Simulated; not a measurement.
**Grüneisen parameters and expansion of RbPt (hypothetical, P-6m2)**

Which modes of RbPt (hypothetical) drive its thermal expansion? The crystal structure is hypothetical: it was made by swapping elements on a known structure type.

Program: an electronic-structure code. Level of theory: DFT PBE, scalar-relativistic, plane waves, PAW. Results are calculated unless marked as measured.

Most raw output is cut from this account.

### 1. The starting structure

Symmetry: P-6m2, No. 187, hexagonal system. The conventional cell has a = 3.608 Å, b = 3.608 Å, c = 5.590 Å, α = 90.00°, β = 90.00°, γ = 120.00°. Nearest to Rb lie 6 Pt at 3.49 Å and 6 Rb at 3.61 Å. Pt has 6 Rb at 3.49 Å nearest. Farther neighbours are not listed.

### 2. Probe on a coarse mesh

Before spending time, one coarse run tells the gap and the pressure of the starting cell.

File input.yaml:

```yaml
crystal:
  lattice:
    - [3.6082, 0.0, 0.0]
    - [-1.8041, 3.12479, 0.0]
    - [0.0, 0.0, 5.58954]
  atoms:
    - { symbol: Rb, position: [0.0, 0.0, 0.5] }
    - { symbol: Pt, position: [0.6666666667, 0.3333333333, 0.0] }
kpoints:
  mp_grid: { grid: [6, 6, 4] }
hamiltonian:
  xc: pbe
scf:
  occupations: { method: gaussian, width: 0.1 }
output:
  forces: true
  stress: true
  eigenvalues: true
```

The run is started by

```console
dft run input.yaml --threads 4 --pin off --max-ram 8192MiB --backend cpu --events-out ev --progress --plain --runs-dir out
```

Elapsed: 1.6 s, on 4 threads of Intel Xeon Platinum 8559C (Emerald Rapids), shared host; peak memory 0.39 GiB.

This step gave:

| Item | Value |
| --- | --- |
| pressure | -4.795 GPa |
| volume per atom | 31.51 Å³ |
| gap on the k-mesh | 0 eV |

The start is under -4.8 GPa at this level and looks like a metal on this mesh.

### 3. Relaxation

Phonons are second derivatives about a minimum, so cell and atoms are relaxed first, inside the symmetry of the start.

input.yaml, the sections that differ from step 2:

```yaml
kpoints:
  mp_grid: { grid: [15, 15, 8] }
output:
  forces: true
  stress: true
  eigenvalues: true
  write_density: true
  write_potential: true
  elf: true
  volumetric_format: npy
relax:
  adjacent_minimum: "off"
  f_tol: 0.005
  max_steps: 80
  cell: { stress_tol: 0.05 }
# crystal, hamiltonian, scf: as in step 2
```

Wall time 15 s (4 threads); peak memory 0.59 GiB; 57 s of CPU time.

Relaxation path:

| step | energy less that of the first step (eV) | largest force component (eV/Å) | pressure (GPa) | volume (Å³) |
| --- | --- | --- | --- | --- |
| 1 | 0.0000 | 0.0000 | -4.62 | 63.02 |
| 2 | -0.1779 | 0.0000 | -3.12 | 55.99 |
| 3 | -0.3048 | 0.0000 | -1.25 | 50.29 |
| 4 | -0.3445 | 0.0000 | 1.38 | 46.03 |
| 5 | -0.3502 | 0.0000 | -0.25 | 47.62 |
| 6 | -0.3504 | 0.0000 | -0.01 | 47.40 |
| 7* | -0.3488 | 0.0000 | -0.02 | 47.40 |

Relaxation steps marked * repeat the geometry before them on a plane-wave basis chosen anew for their cell, so energy and pressure can jump there.

Forces are held to the 12 operations that the run works with; a distortion that breaks them can't arise in this run.

| cell as run | before | after | change |
| --- | --- | --- | --- |
| a (Å) | 3.608 | 3.153 | -12.6 % |
| b (Å) | 3.608 | 3.153 | -12.6 % |
| c (Å) | 5.590 | 5.503 | -1.5 % |
| volume (Å³/atom) | 31.51 | 23.70 | -24.8 % |

The relaxed structure:

```xyz
2
Lattice="3.1535 0.0000 0.0000 -1.5767 2.7310 0.0000 0.0000 0.0000 5.5034" Properties=species:S:1:pos:R:3 pbc="T T T"
Rb    0.0000    0.0000    2.7517
Pt    1.5767    0.9103    0.0000
```

This step gave:

```yaml
pressure: -0.01689 GPa
volume_per_atom: 23.70 Å³
```

ELF in the ac plane at fractional y = 0.333, with atoms of Pt within 0.2 Å of it. It is the smooth field of the valence electrons, not physical close to the nuclei.

Ten even steps from '0' (0.02) to '9' (0.85):
```
3222224577777764
3222223567777764
3222233466666654
3222233445555543
3211223344444443
2111122344444433
1000011234444321
0000000122333210
1122110001111100
2455431000000001
5788763100000013
7899986300000025
8999997410000136
8999997410000136
8999997410000136
7899986300000025
5788763100000013
2455431000000001
1122110001111100
0000000122333210
1000011234444321
2111122344444433
3211223344444443
3222233445555543
3222233466666654
3222223567777764
3222224577777764
3223224677778764
```
Columns run along a (3.2 Å), rows up along c (5.5 Å). Atoms in or near the plane, at fractional coordinates: Pt at (0.67, 0.00).

Electrostatic potential energy in the ac plane at fractional y = 0.333, with atoms of Pt within 0.2 Å of it. With pseudopotentials it is smooth inside the atoms' cores, unlike the true potential.

Ten even steps from '0' (-62 eV) to '9' (15 eV):
```
8999997410000036
9999998531000247
9999998753222468
9999999876555789
9999999998888899
9999999999999999
9999999999999999
9999999999999999
9999999999999999
9988999999999999
8888889999999999
8877888999999998
8777788899999988
8777788899999988
8777788899999988
8877888999999998
8888889999999999
9988999999999999
9999999999999999
9999999999999999
9999999999999999
9999999999999999
9999999998888899
9999999876555789
9999998753222468
9999998531000247
8999997410000036
8999997310000026
```
Columns run along a (3.2 Å; values clipped at the 3rd and 97th percentile), rows up along c (5.5 Å). Atoms in or near the plane, at fractional coordinates: Pt at (0.67, 0.00).

Valence density in the ac plane at fractional y = 0.333, with atoms of Pt within 0.2 Å of it. It is the smooth field of the valence electrons, not physical close to the nuclei.

Values in e/Å³, 24 rows by 16 columns, each cell a mean:
```
 1  0  0  0  0  0  1  3  6  9 10 11  9  7  3  1
 0  0  0  0  0  0  1  2  4  6  7  8  6  4  2  1
 0  0  0  0  0  0  0  1  2  3  4  4  3  2  1  1
 0  0  0  0  0  0  0  0  1  1  1  1  1  1  1  0
 0  0  0  0  0  0  0  0  0  0  1  1  0  0  0  0
 0  0  0  0  0  0  0  0  0  0  0  0  0  0  0  0
 0  0  0  0  0  0  0  0  0  0  0  0  0  0  0  0
 0  0  0  0  0  0  0  0  0  0  0  0  0  0  0  0
 0  0  0  0  0  0  0  0  0  0  0  0  0  0  0  0
 0  0  1  1  0  0  0  0  0  0  0  0  0  0  0  0
 0  1  1  1  1  1  0  0  0  0  0  0  0  0  0  0
 1  1  1  1  1  1  0  0  0  0  0  0  0  0  0  0
 0  1  1  1  1  1  0  0  0  0  0  0  0  0  0  0
 0  0  1  1  1  0  0  0  0  0  0  0  0  0  0  0
 0  0  0  0  0  0  0  0  0  0  0  0  0  0  0  0
 0  0  0  0  0  0  0  0  0  0  0  0  0  0  0  0
 0  0  0  0  0  0  0  0  0  0  0  0  0  0  0  0
 0  0  0  0  0  0  0  0  0  0  0  0  0  0  0  0
 0  0  0  0  0  0  0  0  0  0  0  0  0  0  0  0
 0  0  0  0  0  0  0  0  1  1  1  1  1  1  1  0
 0  0  0  0  0  0  0  1  2  3  3  3  3  2  1  1
 0  0  0  0  0  0  1  2  3  6  7  7  6  4  2  1
 1  0  0  0  0  0  1  3  5  8 10 10  9  6  3  1
 1  0  0  0  0  0  1  3  6  9 11 12 10  7  4  2
```
Columns run along a (3.2 Å), rows up along c (5.5 Å). Atoms in or near the plane, at fractional coordinates: Pt at (0.67, 0.00).

The relaxation ends with a pressure of -0.02 GPa.

### 4. A second relaxation

The relaxation is run once more from where the first one ended, as the script does after a large change of volume or of the gap, with mesh and occupations reviewed.

input.yaml, the sections that differ from step 3:

```yaml
crystal:
  lattice:
    - [3.1534730058, 0.0, 0.0]
    - [-1.5767365029, 2.7309877332, 0.0]
    - [0.0, 0.0, 5.5033797012]
  atoms:
    - { symbol: Rb, position: [0.0, 0.0, 0.5] }
    - { symbol: Pt, position: [0.6666666667, 0.3333333333, 0.0] }
output:
  forces: true
  stress: true
  eigenvalues: true
# kpoints, hamiltonian, scf, relax: as in step 3
```

It took 3.3 s on 4 threads; peak memory 0.53 GiB; 12 s of CPU time.

Little changed from the start: no atom moved by 0.005 Å and no cell edge by 0.1 %.

### 5. Relaxing to small residual forces and stress

The relaxation is repeated with tighter thresholds on force and stress, since phonons are sensitive to what is left; a change of mesh or smearing in the input moves the cell too.

input.yaml, the sections that differ from step 4:

```yaml
scf:
  occupations: { method: methfessel_paxton, width: 0.15 }
relax:
  adjacent_minimum: "off"
  f_tol: 0.001
  max_steps: 60
  cell: { stress_tol: 0.01 }
# crystal, kpoints, hamiltonian, output: as in step 4
```

The job ended after 4.9 s (4 threads; peak memory 0.53 GiB).

Little changed from the start: no atom moved by 0.005 Å and no cell edge by 0.1 %.

Numbers from this step:

* pressure: -4.21e-4 GPa
* volume per atom: 23.68 Å³

The residual pressure is -4.2e-4 GPa, small enough for phonons.

### 6. Lattice dynamics at this volume, V/V0 1

The same q-mesh and k-mesh are kept at every volume, so that much of their error can cancel in the differences.

File input.yaml:

```yaml
crystal:
  lattice:
    - [3.1526669704, 0.0, 0.0]
    - [-1.5763334852, 2.7302896861, 0.0]
    - [0.0, 0.0, 5.5029985955]
  atoms:
    - { symbol: Rb, position: [0.0, 0.0, 0.5] }
    - { symbol: Pt, position: [0.6666666667, 0.3333333333, 0.0] }
kpoints:
  mp_grid: { grid: [15, 15, 8] }
hamiltonian:
  xc: pbe
scf:
  occupations: { method: methfessel_paxton, width: 0.15 }
output:
  eigenvalues: true
phonons:
  method: dfpt
  qmesh: [3, 3, 2]
  temperatures: { t_max: 1000, t_step: 50 }
  qpath:
    path:
      - [[0.0, 0.0, 0.0], [0.5, 0.0, 0.0], [0.33333333, 0.33333333, 0.0], [0.0, 0.0, 0.0], [0.0, 0.0, 0.5], [0.5, 0.0, 0.5], [0.33333333, 0.33333333, 0.5], [0.0, 0.0, 0.5]]
      - [[0.5, 0.0, 0.5], [0.5, 0.0, 0.0]]
      - [[0.33333333, 0.33333333, 0.5], [0.33333333, 0.33333333, 0.0]]
    npoints: 10
```

Run time: 2.1 min. Hardware: 4 threads; peak memory 1.4 GiB.

Numbers from this step:

| Quantity | Value |
| --- | --- |
| Γ frequencies | 0, 0, 0, 40.29, 40.29, 123.2 cm⁻¹ (negative: imaginary) |
| lowest frequency on the path | -71.32 cm⁻¹ |
| point group | -6m2 |
| highest frequency | 184.1 cm⁻¹ |

No LO-TO term. The phonon branches at the labelled points (cm⁻¹):

| point | branch 1 | branch 2 | branch 3 | branch 4 | branch 5 | branch 6 |
| --- | --- | --- | --- | --- | --- | --- |
| Γ | 0 | 0 | 0 | 40 | 40 | 123 |
| halfway | -30 | -6 | 32 | 73 | 112 | 133 |
| M | -51 | -24 | 44 | 94 | 100 | 184 |
| halfway | -52 | -34 | 45 | 99 | 117 | 176 |
| K | -50 | -46 | 45 | 98 | 153 | 153 |
| halfway | -36 | -9 | 36 | 88 | 109 | 142 |
| Γ | 0 | 0 | 0 | 40 | 40 | 123 |
| halfway | 14 | 14 | 38 | 38 | 57 | 120 |
| A | 22 | 22 | 36 | 36 | 88 | 112 |
| halfway | -43 | 20 | 70 | 88 | 95 | 134 |
| L | -70 | -15 | 76 | 92 | 92 | 184 |
| halfway | -71 | -35 | 74 | 89 | 120 | 176 |
| H | -71 | -48 | 72 | 90 | 153 | 157 |
| halfway | -49 | 4 | 79 | 90 | 96 | 142 |
| A | 22 | 22 | 36 | 36 | 88 | 112 |
| jump to L | -70 | -15 | 76 | 92 | 92 | 184 |
| halfway | -63 | -20 | 63 | 93 | 97 | 184 |
| M | -51 | -24 | 44 | 94 | 100 | 184 |
| jump to H | -71 | -48 | 72 | 90 | 153 | 157 |
| halfway | -63 | -49 | 63 | 94 | 153 | 155 |
| K | -50 | -46 | 45 | 98 | 153 | 153 |

The phonon density of states has structure finer than the step of the table below, so its rows give means over 10 cm⁻¹, whole bins alone (the curve runs from -71 to 185 cm⁻¹). Peaks (cm⁻¹: height): -51.0: 0.0358, 13.0: 0.0237, 45.0: 0.0328, 73.0: 0.0439, 99.0: 0.072, 167.0: 0.0371.

Tetrahedra on 24 24 12, mean over bins of 2 cm⁻¹. Phonon density of states against wavenumber; means over each step:

| wavenumber (cm⁻¹) | phonon density of states (1/cm⁻¹/cell) |
| --- | --- |
| -60 | 0.0256 |
| -50 | 0.0300 |
| -40 | 0.0262 |
| -30 | 0.0262 |
| -20 | 0.0271 |
| -10 | 0.0123 |
| 0 | 0.00728 |
| 10 | 0.0166 |
| 20 | 0.0157 |
| 30 | 0.00334 |
| 40 | 0.0147 |
| 50 | 0.0267 |
| 60 | 0.0270 |
| 70 | 0.0358 |
| 80 | 0.0292 |
| 90 | 0.0540 |
| 100 | 0.0586 |
| 110 | 0.0353 |
| 120 | 0.0218 |
| 130 | 0.0114 |
| 140 | 0.0102 |
| 150 | 0.00928 |
| 160 | 0.0166 |
| 170 | 0.0273 |
| 180 | 0.0173 |

The modes has structure finer than the step of the table below, so its rows give means over 5 cm⁻¹, whole bins alone (the curve runs from -81 to 199 cm⁻¹). Peaks (cm⁻¹: height): Pt -51.1: 0.0302, -24.6: 0.0307, 14.1: 0.0218, 65.2: 0.0144, 75.8: 0.0133, 98.7: 0.0382; Rb 47.6: 0.0230, 56.4: 0.0226, 65.2: 0.0274, 75.8: 0.0304, 88.1: 0.0294, 153.3: 0.0134, 167.4: 0.0307.

Phonopy on the run's constants, 21x21x11 mesh, Gaussian sigma 2.0 cm⁻¹. Modes against wavenumber; means over each step; values in 1/cm⁻¹/cell:

| wavenumber (cm⁻¹) | Pt | Rb |
| --- | --- | --- |
| -75 | 0.00115 | 3.6e-4 |
| -70 | 0.0124 | 0.00359 |
| -65 | 0.0197 | 0.00493 |
| -60 | 0.0211 | 0.00405 |
| -55 | 0.0254 | 0.00311 |
| -50 | 0.0287 | 0.00210 |
| -45 | 0.0258 | 0.00145 |
| -40 | 0.0250 | 0.00122 |
| -35 | 0.0245 | 0.00103 |
| -30 | 0.0246 | 9.2e-4 |
| -25 | 0.0285 | 9.8e-4 |
| -20 | 0.0259 | 8.2e-4 |
| -15 | 0.0203 | 6.8e-4 |
| -10 | 0.0134 | 5.0e-4 |
| -5 | 0.00623 | 2.7e-4 |
| 0 | 0.00295 | 1.9e-4 |
| 5 | 0.00780 | 7.2e-4 |
| 10 | 0.0170 | 0.00131 |
| 15 | 0.0211 | 0.00138 |
| 20 | 0.0164 | 8.6e-4 |
| 25 | 0.00513 | 8.5e-4 |
| 30 | 0.00236 | 0.00142 |
| 35 | 0.00308 | 0.00322 |
| 40 | 0.00466 | 0.00925 |
| 45 | 0.00744 | 0.0203 |
| 50 | 0.00682 | 0.0176 |
| 55 | 0.00747 | 0.0180 |
| 60 | 0.00628 | 0.0175 |
| 65 | 0.0116 | 0.0233 |
| 70 | 0.00755 | 0.0217 |
| 75 | 0.0122 | 0.0286 |
| 80 | 0.00747 | 0.0216 |
| 85 | 0.0122 | 0.0233 |
| 90 | 0.0266 | 0.0289 |
| 95 | 0.0319 | 0.0287 |
| 100 | 0.0341 | 0.0273 |
| 105 | 0.0204 | 0.0262 |
| 110 | 0.0104 | 0.0249 |
| 115 | 0.00636 | 0.0219 |
| 120 | 0.00375 | 0.0179 |
| 125 | 0.00115 | 0.0110 |
| 130 | 5.0e-4 | 0.0120 |
| 135 | 4.0e-4 | 0.0103 |
| 140 | 2.3e-4 | 0.00875 |
| 145 | 2.5e-4 | 0.0113 |
| 150 | 1.2e-4 | 0.00764 |
| 155 | 1.8e-4 | 0.0113 |
| 160 | 2.5e-4 | 0.0160 |
| 165 | 4.1e-4 | 0.0266 |
| 170 | 3.7e-4 | 0.0261 |
| 175 | 2.6e-4 | 0.0212 |
| 180 | 2.0e-4 | 0.0180 |
| 185 | 7.3e-5 | 0.00668 |
| 190 | 2.2e-6 | 2.2e-4 |
| 195 | 0 | 0 |

No LO-TO term. The modes at Γ (shares of kinetic energy by element, %):

| mode | frequency (cm⁻¹) | symmetry | Rb % | Pt % |
| --- | --- | --- | --- | --- |
| 1 | 0.0 | - | 30 | 70 |
| 2 | 0.0 | - | 30 | 70 |
| 3 | 0.0 | - | 30 | 70 |
| 4 | 40.3 | E' | 70 | 30 |
| 5 | 40.3 | E' | 70 | 30 |
| 6 | 123.2 | A2'' | 70 | 30 |

Displacements in mode 5 (40.3 cm⁻¹), the largest set to 1:
```
Rb1  0.00  1.00  0.00
Pt2  0.00 -0.44  0.00
```

Displacements in mode 6 (123.2 cm⁻¹), the largest set to 1:
```
Rb1  0.00  0.00  1.00
Pt2  0.00  0.00 -0.44
```

The lowest solved frequency is -71.3 cm⁻¹, so the cell is unstable here and gives no valid free energy.

### 7. Relaxing at fixed volume, V/V0 1.015

The volume is fixed at the new value while shape and atoms relax, so that only the volume differs between members of the series.

The cell differs from the one that the last finished run ended in (a 3.153 → 3.168 Å, b 3.153 → 3.168 Å, c 5.503 → 5.530 Å).

input.yaml, the sections that differ from step 6:

```yaml
crystal:
  lattice:
    - [3.1683521389, 0.0, 0.0]
    - [-1.5841760695, 2.7438734405, 0.0]
    - [0.0, 0.0, 5.5303771486]
  atoms:
    - { symbol: Rb, position: [0.0, 0.0, 0.5] }
    - { symbol: Pt, position: [0.6666666667, 0.3333333333, 0.0] }
output:
  forces: true
  stress: true
  eigenvalues: true
relax:
  adjacent_minimum: "off"
  f_tol: 0.001
  max_steps: 60
  cell: { stress_tol: 0.01, fix: [volume] }
# kpoints, hamiltonian, scf: as in step 6
# phonons: removed
```

It took 5.9 s on 4 threads; peak memory 0.52 GiB; 22 s of CPU time.

Relaxation path:

| step | energy less that of the first step (eV) | largest force component (eV/Å) | pressure (GPa) | volume (Å³) |
| --- | --- | --- | --- | --- |
| 1 | 0.0000 | 0.0000 | -0.69 | 48.08 |
| 2 | -0.0001 | 0.0000 | -0.64 | 48.08 |
| 3 | -0.0001 | 0.0000 | -0.64 | 48.08 |
| 4* | -0.0001 | 0.0000 | -0.64 | 48.08 |

Relaxation steps marked * repeat the geometry before them on a plane-wave basis chosen anew for their cell, so energy and pressure can jump there.

The run keeps the 12 symmetry operations that it works with, so distortions that break them were not tested.

| conventional cell, symmetrised | before | after | change |
| --- | --- | --- | --- |
| a (Å) | 3.168 | 3.172 | +0.1 % |
| b (Å) | 3.168 | 3.172 | +0.1 % |
| c (Å) | 5.530 | 5.519 | -0.2 % |
| volume (Å³/atom) | 24.04 | 24.04 | +0.0 % |

The relaxed structure:

```xyz
2
Lattice="3.1716 0.0000 0.0000 -1.5858 2.7467 0.0000 0.0000 0.0000 5.5191" Properties=species:S:1:pos:R:3 pbc="T T T"
Rb    0.0000    0.0000    2.7595
Pt    1.5858    0.9156    0.0000
```

The cell grew by 0.0 % in volume.

### 8. Phonons, V/V0 1.015

File input.yaml:

```yaml
crystal:
  lattice:
    - [3.1715920069, 0.0, 0.0]
    - [-1.5857960035, 2.7466792484, 0.0]
    - [0.0, 0.0, 5.5190840566]
  atoms:
    - { symbol: Rb, position: [0.0, 0.0, 0.5] }
    - { symbol: Pt, position: [0.6666666667, 0.3333333333, 0.0] }
kpoints:
  mp_grid: { grid: [15, 15, 8] }
hamiltonian:
  xc: pbe
scf:
  occupations: { method: methfessel_paxton, width: 0.15 }
output:
  eigenvalues: true
phonons:
  method: dfpt
  qmesh: [3, 3, 2]
  temperatures: { t_max: 1000, t_step: 50 }
  qpath:
    path:
      - [[0.0, 0.0, 0.0], [0.5, 0.0, 0.0], [0.33333333, 0.33333333, 0.0], [0.0, 0.0, 0.0], [0.0, 0.0, 0.5], [0.5, 0.0, 0.5], [0.33333333, 0.33333333, 0.5], [0.0, 0.0, 0.5]]
      - [[0.5, 0.0, 0.5], [0.5, 0.0, 0.0]]
      - [[0.33333333, 0.33333333, 0.5], [0.33333333, 0.33333333, 0.0]]
    npoints: 10
```

The job ended after 2 min (4 threads; peak memory 1.4 GiB).

The lowest solved frequency is -72.6 cm⁻¹, so the cell is unstable here and gives no valid free energy. The highest zone-centre mode (no LO–TO term) moved by -2.6 % for a volume change of +1.5 %.

### 9. A cell at another volume, V/V0 0.985

Each volume of the series is relaxed in shape and positions, since modes respond to internal strain as well.

The cell differs from the one that the last finished run ended in (a 3.172 → 3.137 Å, b 3.172 → 3.137 Å, c 5.519 → 5.475 Å).

input.yaml, the sections that differ from step 8:

```yaml
crystal:
  lattice:
    - [3.1368241555, 0.0, 0.0]
    - [-1.5684120777, 2.7165694058, 0.0]
    - [0.0, 0.0, 5.4753448695]
  atoms:
    - { symbol: Rb, position: [0.0, 0.0, 0.5] }
    - { symbol: Pt, position: [0.6666666667, 0.3333333333, 0.0] }
output:
  forces: true
  stress: true
  eigenvalues: true
relax:
  adjacent_minimum: "off"
  f_tol: 0.001
  max_steps: 60
  cell: { stress_tol: 0.01, fix: [volume] }
# kpoints, hamiltonian, scf: as in step 8
# phonons: removed
```

Elapsed: 5.7 s, on 4 threads; peak memory 0.53 GiB; 22 s of CPU time.

The steps of the relaxation:

| step | energy less that of the first step (eV) | largest force component (eV/Å) | pressure (GPa) | volume (Å³) |
| --- | --- | --- | --- | --- |
| 1 | 0.0000 | 0.0000 | 0.76 | 46.66 |
| 2 | -0.0001 | 0.0000 | 0.71 | 46.66 |
| 3 | -0.0001 | 0.0000 | 0.71 | 46.66 |
| 4* | -0.0001 | 0.0000 | 0.71 | 46.66 |

Relaxation steps marked * repeat the geometry before them on a plane-wave basis chosen anew for their cell, so energy and pressure can jump there.

The run keeps the 12 symmetry operations that it works with, so distortions that break them were not tested.

| conventional cell, symmetrised | before | after | change |
| --- | --- | --- | --- |
| a (Å) | 3.137 | 3.134 | -0.1 % |
| b (Å) | 3.137 | 3.134 | -0.1 % |
| c (Å) | 5.475 | 5.487 | +0.2 % |
| volume (Å³/atom) | 23.33 | 23.33 | -0.0 % |

The relaxed structure:

```
Rb Pt
1.0
     3.13358    0.00000    0.00000
    -1.56679    2.71376    0.00000
     0.00000    0.00000    5.48667
Rb Pt
1 1
Direct
  0.00000 0.00000 0.50000
  0.66667 0.33333 0.00000
```

The cell shrank by 0.0 % in volume.

### 10. Lattice dynamics at this volume, V/V0 0.985

Phonons at this volume give one point of F(V, T); meshes stay fixed along the series.

File input.yaml:

```yaml
crystal:
  lattice:
    - [3.1335841837, 0.0, 0.0]
    - [-1.5667920918, 2.713763508, 0.0]
    - [0.0, 0.0, 5.4866731968]
  atoms:
    - { symbol: Rb, position: [0.0, 0.0, 0.5] }
    - { symbol: Pt, position: [0.6666666667, 0.3333333333, 0.0] }
kpoints:
  mp_grid: { grid: [15, 15, 8] }
hamiltonian:
  xc: pbe
scf:
  occupations: { method: methfessel_paxton, width: 0.15 }
output:
  eigenvalues: true
phonons:
  method: dfpt
  qmesh: [3, 3, 2]
  temperatures: { t_max: 1000, t_step: 50 }
  qpath:
    path:
      - [[0.0, 0.0, 0.0], [0.5, 0.0, 0.0], [0.33333333, 0.33333333, 0.0], [0.0, 0.0, 0.0], [0.0, 0.0, 0.5], [0.5, 0.0, 0.5], [0.33333333, 0.33333333, 0.5], [0.0, 0.0, 0.5]]
      - [[0.5, 0.0, 0.5], [0.5, 0.0, 0.0]]
      - [[0.33333333, 0.33333333, 0.5], [0.33333333, 0.33333333, 0.0]]
    npoints: 10
```

Run time: 2 min. Hardware: 4 threads; peak memory 1.4 GiB; 7.7 min of CPU time.

The lowest solved frequency is -69.9 cm⁻¹, so the cell is unstable here and gives no valid free energy. The highest zone-centre mode (no LO–TO term) moved by +2.7 % for a volume change of -1.5 %.

(Part 1 of 2 ends here.)

[Logs are printed without paths, hosts, clocks, repeated set-up lines and the standing remarks that a program may print on its own settings, such as how far it seeks lower states.]

[Hosts, paths, dates, database ids (printed as entryN), source tags and the programs' standing remarks are cut or masked in the printed files.]

[A step with changed settings may run another functional than the one named; its input shows which.]


